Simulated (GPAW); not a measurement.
# B chain with one bond drawn out by 1.4 Å: current against bias, fitted and tested on a withheld row

System: B chain with one bond drawn out by 1.4 Å, 12 B in the cell. Cell as run: a = 9.000, b = 9.000, c = 20.000 Å, angles 90.0, 90.0, 90.0°, 12 atoms.

Method: GPAW LCAO, PAW setups; Landauer transmission from Green's functions with principal layers (ASE), zero bias; GPAW LCAO, PAW setups; Landauer transmission from Green's functions with principal layers (ASE), zero bias (GPAW 26.7.0). Settings shared by all rows: szp(dzp) basis, LDA, grid spacing 0.2 Å, smearing width 0.1 eV, energies (-2, 2, 0.05) eV, broadening 0.0001 eV, 1×1×4 SCF mesh, 18 k-points along the leads, period 6.2 Å, temperature 200 K, stretch 1.4 Å. The geometry was built from estimated bond lengths and not relaxed, so the numbers describe this model structure. The currents use the zero-bias T(E) throughout, which holds only while the bias is small against the distance to the nearest feature.

Current through one cell, from the zero-bias transmission. not self-consistent under bias; the bias window is split evenly.

Computed values, one withheld:

| bias (V) | current (μA) |
| --- | --- |
| 0.1 | 2.17 |
| 0.2 | 4.30 |
| 0.5 | ? |
| 1 | 16.47 |
| 1.5 | 20.43 |
| 2 | 22.90 |

**Question.** What current should the row at bias = 0.5 V hold? Fit a suitable law to the other rows.

**Law.** With a transmission fixed at zero bias and a window split evenly, the current is odd in the bias: the first term is the conductance and the next ones follow the change of the transmission across the window. In symbols, I = c1 V + c3 V³ + c5 V⁵, with current in μA.

**Fit.** Least squares on 5 rows gives c1 = 20.0905, c3 = -3.861 and c5 = 0.42572.

| bias (V) | computed | fit | computed − fit |
| --- | --- | --- | --- |
| 0.1 | 2.17 | 2.005 | 0.165 |
| 0.2 | 4.30 | 3.987 | 0.313 |
| 1 | 16.47 | 16.655 | -0.185 |
| 1.5 | 20.43 | 20.338 | 0.092 |
| 2 | 22.90 | 22.916 | -0.016 |

In this fit the linear term is a conductance of 0.259 G₀ (G₀ = 77.48 μS).

**Prediction.** At bias = 0.5 V the law predicts 9.576 μA. The computed value is 10.10 μA, 0.524 above the prediction (5.5 % of it). The row lies between fitted rows, so this is an interpolation. The miss is 2.9 times the rms residual of the fit, 0.183.

Run time: 22 s on 1 thread of AMD EPYC 7R43 (Zen 3), shared host (GPAW, transmission, LDA, LCAO, B, 12 atoms, k-mesh 1×1×4, basis szp(dzp), transverse mesh 1×1).

[Hosts, paths, dates, database ids (printed as entryN), source tags and the programs' standing remarks are cut or masked in the printed files.]
